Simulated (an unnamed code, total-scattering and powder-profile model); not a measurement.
# Cell from a noisy scan: LiScMnGe2

Simulated profile: kinematic lines, pseudo-Voigt shape with a Gaussian part from the instrument and a Lorentzian part 0.9λ/(D cos θ) + 4ε tan θ from the sample; no absorption or asymmetry.

Set-up: Cu Kα1 X-rays, λ = 1.5406 Å; 10° to 80° in steps of 0.02°; instrument width H² = U tan²θ + V tan θ + W with U = 0.02, V = -0.00665, W = 0.00767 deg²; strongest peak 3000 counts, Poisson noise, background 2 % of it at low angle. The phase is pure LiScMnGe2. A made-up structure: cell and coordinates come from a PBEsol relaxation of a made-up starting structure. Peaks picked from the smoothed scan:

| 2θ (°) | height | FWHM (°) |
| --- | --- | --- |
| 24.733 | 100.0 | 0.190 |
| 33.200 | 56.2 | 0.182 |
| 34.174 | 98.5 | 0.192 |
| 37.219 | 72.2 | 0.201 |
| 47.620 | 92.6 | 0.278 |
| 48.283 | 70.7 | 0.177 |
| 50.502 | 3.2 | 0.248 |
| 54.408 | 19.3 | 0.214 |
| 59.941 | 27.8 | 0.234 |
| 64.984 | 1.9 | 0.166 |
| 69.663 | 16.6 | 0.176 |
| 70.189 | 32.6 | 0.270 |
| 71.987 | 3.6 | 0.230 |
| 75.163 | 3.0 | 0.231 |
| 79.366 | 6.4 | 0.315 |

Picked widths are read at half the prominence, so those of peaks with close neighbours or at the end of the range are artefacts.

**Task.** Index the well-separated peaks and refine the cell.

On tetragonal axes (1/d² = (h² + k²)/a² + l²/c²) the peaks free of neighbours at other d are 24.733° = 101, 33.200° = 110, 34.174° = 103, 37.219° = 112, 48.283° = 105, 50.502° = 006, 54.408° = 211, 59.941° = 213, 71.987° = 206, 75.163° = 301. Least squares on the picked positions gives a = 3.8141 Å, c = 10.8305 Å, r.m.s. 0.0118° in 2θ. The other picked peaks are weak, overlap or lie at the end of the range, and are left out of the fit.

The simulation used a = 3.8135 Å, c = 10.8306 Å in I-4m2, with crystallites of 60 nm and microstrain 0.0002; 24 lines above 0.2 % of the strongest lie in the range and 15 maxima were picked. The fitted edges miss the true ones by up to 0.0006 Å.

All indices obey h+k+l=2n, so the lattice is body-centred (I). The space group sets no further condition on zones or rows. Absences alone leave I4, I-4, I4/m, I422, I4mm, I-4m2, I-42m and I4/mmm; intensities must choose among them.

The run (unnamed code, cell relaxation, PBEsol, spin-polarised, LiScMnGe2, 5 atoms, k-mesh 9×9×9, cutoff 420 eV) took 2.1 min on 4 threads of Arm Neoverse V1, shared host.

[A formula made up here can match a known compound.]
